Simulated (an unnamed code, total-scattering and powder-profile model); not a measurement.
## One structure, several PDFs: Li2ScBr4

Space group I-4 (no. 82), a = 6.2023 Å, c = 11.4704 Å.

```
site  atom       x       y       z
  8g    Br  0.2670  0.2438  0.1226
  2a    Sc       0       0       0
  2d    Li     1/2       0     1/4
  2b    Li     1/2     1/2       0
```

A made-up structure: cell and coordinates come from a PBE relaxation of a made-up starting structure.

G(r) = 4πr[ρ(r) − ρ₀] is calculated in real space: each pair gives a Gaussian of variance (Ui + Uj)(1 − δ₂/r² + Qbroad²r²) and weight bi bj/⟨b⟩², damped by exp(−(Qdamp r)²/2) and cut at Qmax. Base settings: neutron weights, Uiso Br 0.0057, Sc 0.0075, Li 0.0129 Å², Qmax 30 Å⁻¹, Qdamp 0.02 Å⁻¹, Qbroad 0 Å⁻¹, δ₂ 0 Å², r up to 10.0 Å.

Maxima of clear prominence from the shortest distance on (24 at most), r in Å (G in Å⁻²): 2.66 (2.7), 4.20 (4.4), 4.92 (1.3), 5.73 (-1.2), 6.20 (1.7), 6.62 (1.1), 7.26 (5.8), 8.05 (-0.3), 8.74 (1.9), 9.76 (0.0).

Change: the Br site 1 moved by 0.2 Å.

Maxima: 2.54 (2.7), 3.98 (3.0), 4.35 (0.3), 4.89 (2.4), 5.75 (-1.3), 6.20 (1.5), 6.69 (0.5), 7.21 (6.7), 7.61 (0.3), 8.73 (2.7), 9.56 (1.6). Against the base, the maximum nearest 2.66 Å goes from 2.7 to 2.7 Å⁻² (shells may merge or split there), the r.m.s. of G beyond 7.0 Å goes from 2.04 to 2.16 and the largest change of G is -4.9 Å⁻², at 4.2 Å. Distances to the moved atoms change, so their peaks shift or split.

Cost of the run (unnamed code, cell relaxation, PBE, Li2ScBr4, 7 atoms, k-mesh 6×6×6, cutoff 420 eV): 17 s of wall time on 4 threads of Intel Xeon 6975P-C (Granite Rapids), shared host.

[Logs are printed without paths, hosts, clocks, repeated set-up lines and the standing remarks that a program may print on its own settings, such as how far it seeks lower states.]

[A formula made up here can match a known compound.]
